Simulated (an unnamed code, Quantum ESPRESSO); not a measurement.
# Work-function anisotropy of V, part 3 of 7

Which face of V holds its electrons most tightly, and does packing explain the order?

Quantum ESPRESSO 7.5; plane-wave DFT, PBE, GBRV ultrasoft pseudopotentials; geometry and cross-check by the unnamed code with PAW datasets.

So far. Step 2 (Relaxation with the unnamed code of (110)): The relaxation lowers the energy by 15 meV an atom. Held were the atoms numbered 3, 4 and 5; the forces quoted are those on the free ones.

## Step 6: Potential by pp.x of (110)

Contents of 110.pbesol.pot.in:

```
&inputpp
  prefix = '110.pbesol'
  outdir = './out'
  filplot = '110.pbesol.pot.dat'
  plot_num = 11
/
```

Run with:

```bash
> OMP_NUM_THREADS=1 mpirun -n 4 pp.x -in 110.pbesol.pot.in > 110.pbesol.pot.out
```

Hardware: 4 MPI ranks of Arm Neoverse V1, shared host.

This step gave:

```
work function of the upper face                                       : 4.825 eV
slope of the potential above                                          : 6.69e-4 eV/Å
upper vacuum line continued to the top atoms, over the Fermi level    : 4.822 eV
work function of the lower face                                       : 4.825 eV
slope of the potential below                                          : -4.46e-4 eV/Å
lower vacuum line continued to the bottom atoms, over the Fermi level : 4.823 eV
```

On (110) the work function under PBEsol lies +0.09 eV from PBE's.

## Step 7: Relaxation with the unnamed code of (100)

Level of this step: plane-wave DFT, PBE, unnamed-code PAW (unnamed code).

System of this step: V(100), 5 layers. The cell holds 5 atoms: 5 V. Its edges and angles: a = 3.020 Å, b = 3.020 Å, c = 22.040 Å, α = 90.0°, β = 90.0°, γ = 90.0°. It derives from V. Vacuum lies along c.

Contents of input.yaml:

```yaml
crystal:
  lattice:
    - [3.02, 0.0, 0.0]
    - [0.0, 3.02, 0.0]
    - [0.0, 0.0, 22.04]
  atoms:
    - { symbol: V, position: [0.0, 0.0, 0.3629764065] }
    - { symbol: V, position: [0.5, 0.5, 0.4314882033] }
    - { symbol: V, position: [0.0, 0.0, 0.5] }
    - { symbol: V, position: [0.5, 0.5, 0.5685117967] }
    - { symbol: V, position: [0.0, 0.0, 0.6370235935] }
kpoints:
  mp_grid: { grid: [10, 10, 1] }
hamiltonian:
  xc: pbe
scf:
  occupations: { method: fermi_dirac, width: 0.1 }
  convergence: { dr2_threshold: 1.0e-08 }
efield:
  axis: 3
  dipole_correction: true
  ramp_position: 0.97
  ramp_width: 0.04
relax:
  f_tol: 0.01
  constraints: [{ sites: [2] }]
output:
  write_potential: true
  write_density: true
  volumetric_format: npy
```

Run with:

```bash
> dft run input.yaml --threads 4 --pin off --max-ram 8192MiB --backend cpu --events-out ev --progress --plain --runs-dir out
```

Numbers of over 12 decimals in the logs are rounded to 6 here.

Output:

```text
[...]
Crystal: 5 atoms, lattice volume = 201.014 Å³
Basis set: ecut = 420 eV, 3865 PW (Γ), exchange–correlation on 48×48×300 points (8 copies of the dense FFT grid, shifted against one another)
Bands: 39, of which v1, the nominal top of the filled ones, is band 33 counted from 1 (32 counted from 0)
Symmetry: 8 space group operations
k-points: 21 of 100
[...]
SCF iter   1: F=—  HF=-14559.131530 eV  |F-HF|=—  |Δ(HF+E_count)|=         —  Δρ=7.22e-3  dr2=9.85e-2  ethr=1.77e-3  p=-0.001 e·Å  D=-9.60e-4 V/Å  ΔV_dip=0.02 eV  dr2_dipole=1.42e-3  V_vac-E_F(+/−)=3.86/3.84 eV  ⟨swp⟩=7.8  Hψ=3418  notcnv=0
[...]
SCF iter  10: F=-14559.125140 eV  HF=-14559.125140 eV  |F-HF|=1.35e-10  |Δ(HF+E_count)|=   1.27e-8  Δρ=8.94e-7  dr2=2.31e-9  ethr=1.54e-11  p=0.000 e·Å  D=1.98e-6 V/Å  ΔV_dip=-0.00 eV  dr2_dipole=4.11e-11  V_vac-E_F(+/−)=3.84/3.84 eV  ⟨swp⟩=9.9  Hψ=5406  notcnv=0
SCF 1 converged in 10 iterations: F = -14559.125140 eV  dr2 = 2.31e-9
[...]
relax step   1: F+E_penalty+E_count = -14559.12513993 eV  Δ(F+E_penalty+E_count) = +0.000e0 eV  max|allowed force component| = 1.202e0 eV/Å  Δτ_max = 0.0000 Å  (10 SCF iters, accepted)
[...]
SCF iter   1: F=—  HF=-14559.739363 eV  |F-HF|=—  |Δ(HF+E_count)|=         —  Δρ=3.40e-2  dr2=6.85e0  ethr=3.10e-3  p=0.000 e·Å  D=1.93e-6 V/Å  ΔV_dip=-0.00 eV  dr2_dipole=2.65e-10  V_vac-E_F(+/−)=4.00/4.00 eV  ⟨swp⟩=4.7  Hψ=2279  notcnv=0
[...]
SCF iter  11: F=-14559.419099 eV  HF=-14559.419099 eV  |F-HF|=1.90e-9  |Δ(HF+E_count)|=   9.67e-9  Δρ=8.56e-7  dr2=1.88e-9  ethr=1.54e-11  p=0.000 e·Å  D=1.08e-6 V/Å  ΔV_dip=-0.00 eV  dr2_dipole=1.81e-11  V_vac-E_F(+/−)=3.73/3.73 eV  ⟨swp⟩=10.1  Hψ=5528  notcnv=0
SCF 2 converged in 11 iterations: F = -14559.419099 eV  dr2 = 1.88e-9
[...]
relax step   2: F+E_penalty+E_count = -14559.41909895 eV  Δ(F+E_penalty+E_count) = -2.940e-1 eV  max|allowed force component| = 3.969e-1 eV/Å  Δτ_max = 0.1933 Å  (11 SCF iters, accepted)
[...]
SCF iter  11: F=-14559.435875 eV  HF=-14559.435875 eV  |F-HF|=1.07e-9  |Δ(HF+E_count)|=   1.33e-9  Δρ=3.86e-7  dr2=1.06e-9  ethr=1.54e-11  p=0.000 e·Å  D=1.00e-6 V/Å  ΔV_dip=-0.00 eV  dr2_dipole=1.30e-13  V_vac-E_F(+/−)=3.71/3.71 eV  ⟨swp⟩=9.0  Hψ=4748  notcnv=0
SCF 3 converged in 11 iterations: F = -14559.435875 eV  dr2 = 1.06e-9
[...]
relax step   3: F+E_penalty+E_count = -14559.43587469 eV  Δ(F+E_penalty+E_count) = -1.678e-2 eV  max|allowed force component| = 1.750e-1 eV/Å  Δτ_max = 0.0338 Å  (11 SCF iters, accepted)
[...]
relax step   4: F+E_penalty+E_count = -14559.43825651 eV  Δ(F+E_penalty+E_count) = -2.382e-3 eV  max|allowed force component| = 1.714e-2 eV/Å  Δτ_max = 0.0179 Å  (9 SCF iters, accepted)
SCF iter   1: F=—  HF=-14559.438893 eV  |F-HF|=—  |Δ(HF+E_count)|=         —  Δρ=1.61e-3  dr2=2.47e-2  ethr=6.63e-4  p=0.000 e·Å  D=9.42e-7 V/Å  ΔV_dip=-0.00 eV  dr2_dipole=6.92e-12  V_vac-E_F(+/−)=3.71/3.71 eV  ⟨swp⟩=1.9  Hψ=1201  notcnv=0
[...]
SCF iter   8: F=-14559.438376 eV  HF=-14559.438376 eV  |F-HF|=1.06e-9  |Δ(HF+E_count)|=  3.93e-10  Δρ=5.48e-7  dr2=8.80e-10  ethr=1.54e-11  p=0.000 e·Å  D=1.02e-6 V/Å  ΔV_dip=-0.00 eV  dr2_dipole=1.36e-12  V_vac-E_F(+/−)=3.71/3.71 eV  ⟨swp⟩=9.6  Hψ=5112  notcnv=0
SCF 5 converged in 8 iterations: F = -14559.438376 eV  dr2 = 8.80e-10
relax step   5: F+E_penalty+E_count = -14559.43837616 eV  Δ(F+E_penalty+E_count) = -1.197e-4 eV  max|allowed force component| = 4.192e-3 eV/Å  Δτ_max = 0.0050 Å  (8 SCF iters, accepted)
NSCF: frozen V_eff on 21 k-points
[...]
SCF converged after 8 iterations
Free energy (F): -14559.438376 eV
[...]
Internal energy: -14559.240630 eV  (E = F + TS)
E sigma→0 (E₀):  -14559.339503 eV
Entropy (-TS):   -0.197746 eV (-39.549 meV/atom)
Fermi energy:    3.261000 eV
Dipole field:    D = -0.000001 V/Å  (p = -0.000001 e·Å, saw-weighted, corrected)
Work function:   Φ+ = 3.7120 eV   Φ− = 3.7120 eV
[...]
--- Forces (eV/Å), atoms counted from 1 ---
  atom   1  V     -0.00000000     0.00000000     0.00418989
  atom   2  V      0.00000000     0.00000000    -0.00122855
  atom   3  V      0.00000000     0.00000000    -0.00000008
  atom   4  V      0.00000000     0.00000000     0.00123182
  atom   5  V      0.00000000     0.00000000    -0.00419152
  max |Σ_I F_I| component: 1.56e-6 eV/Å
--- Band table (eV; the first three rows and the last of 21) ---
  k-point 0: bands = [... 29 lower, 3.3744, 3.3919, 3.5888, 3.5888, 3.6961, 3.6961, 3.7199, 3.8858, ... 2 higher]
  k-point 1: bands = [... 29 lower, 3.1393, 3.2307, 3.3485, 3.5666, 3.6003, 3.7631, 3.8639, 4.0343, ... 2 higher]
  k-point 2: bands = [... 29 lower, 2.8537, 2.9542, 3.1570, 3.2241, 3.5717, 3.7075, 4.2508, 4.3862, ... 2 higher]
  k-point 20: bands = [... 29 lower, 2.3713, 2.3713, 2.9500, 2.9500, 4.7850, 4.8486, 4.9562, 4.9562, ... 2 higher]
--- Relaxed structure (5 steps of the walk, 5 accepted, 0 SCFs on fresh bases) ---
  F+E_penalty+E_count = -14559.43837616 eV   max|allowed force component| = 4.192e-3 eV/Å
  atoms:
    - { symbol: V, position: [0, 0.0, 0.373303] }
    - { symbol: V, position: [0.500000, 0.500000, 0.431218] }
    - { symbol: V, position: [0.0, 0.0, 0.500000] }
    - { symbol: V, position: [0.500000, 0.500000, 0.568782] }
    - { symbol: V, position: [0, 0.0, 0.626697] }
```

The job ended after 21 s (4 threads; peak memory 0.56 GiB; 82 s of CPU time).

Relaxation path:

```csv
step,energy less that of the first step (eV),largest force component (eV/Å)
1,0.0000,1.2016
2,-0.2940,0.3969
3,-0.3107,0.1750
4,-0.3131,0.0171
5,-0.3132,0.0042
```

The atoms that moved most (Å):

| atom | dx | dy | dz | length |
| --- | --- | --- | --- | --- |
| V1 | 0.000 | 0.000 | 0.228 | 0.228 |
| V5 | 0.000 | 0.000 | -0.228 | 0.228 |
| V2 | 0.000 | 0.000 | -0.006 | 0.006 |
| V4 | 0.000 | 0.000 | 0.006 | 0.006 |

Final coordinates:

```xyz
5
Lattice="3.0200 0.0000 0.0000 0.0000 3.0200 0.0000 0.0000 0.0000 22.0400" Properties=species:S:1:pos:R:3
V     0.0000    0.0000    8.2276
V     1.5100    1.5100    9.5040
V     0.0000    0.0000   11.0200
V     1.5100    1.5100   12.5360
V     0.0000    0.0000   13.8124
```

The relaxation lowers the energy by 63 meV an atom. Held were the atoms numbered 3; the forces quoted are those on the free ones.

This step gave:

* free energy: -14559.4384 eV
* energy at zero smearing: -14559.3395 eV
* smearing term TS: 0.1977 eV
* Fermi energy: 3.261 eV
* symmetry operations: 8
* work function of the upper face: 3.712 eV
* work function of the lower face: 3.712 eV
* dipole along the normal: -6.07e-7 e·Å

[end of part 3 of 7]

[Logs are printed without paths, hosts, clocks, repeated set-up lines and the standing remarks that a program may print on its own settings, such as how far it seeks lower states.]

[Hosts, paths, dates, database ids (printed as entryN), source tags and the programs' standing remarks are cut or masked in the printed files.]

[Maps of the electrostatic potential energy from the unnamed code leave out the sawtooth potential of an applied field or a dipole correction, so their vacuum need not be flat; planar profiles and work functions include it.]
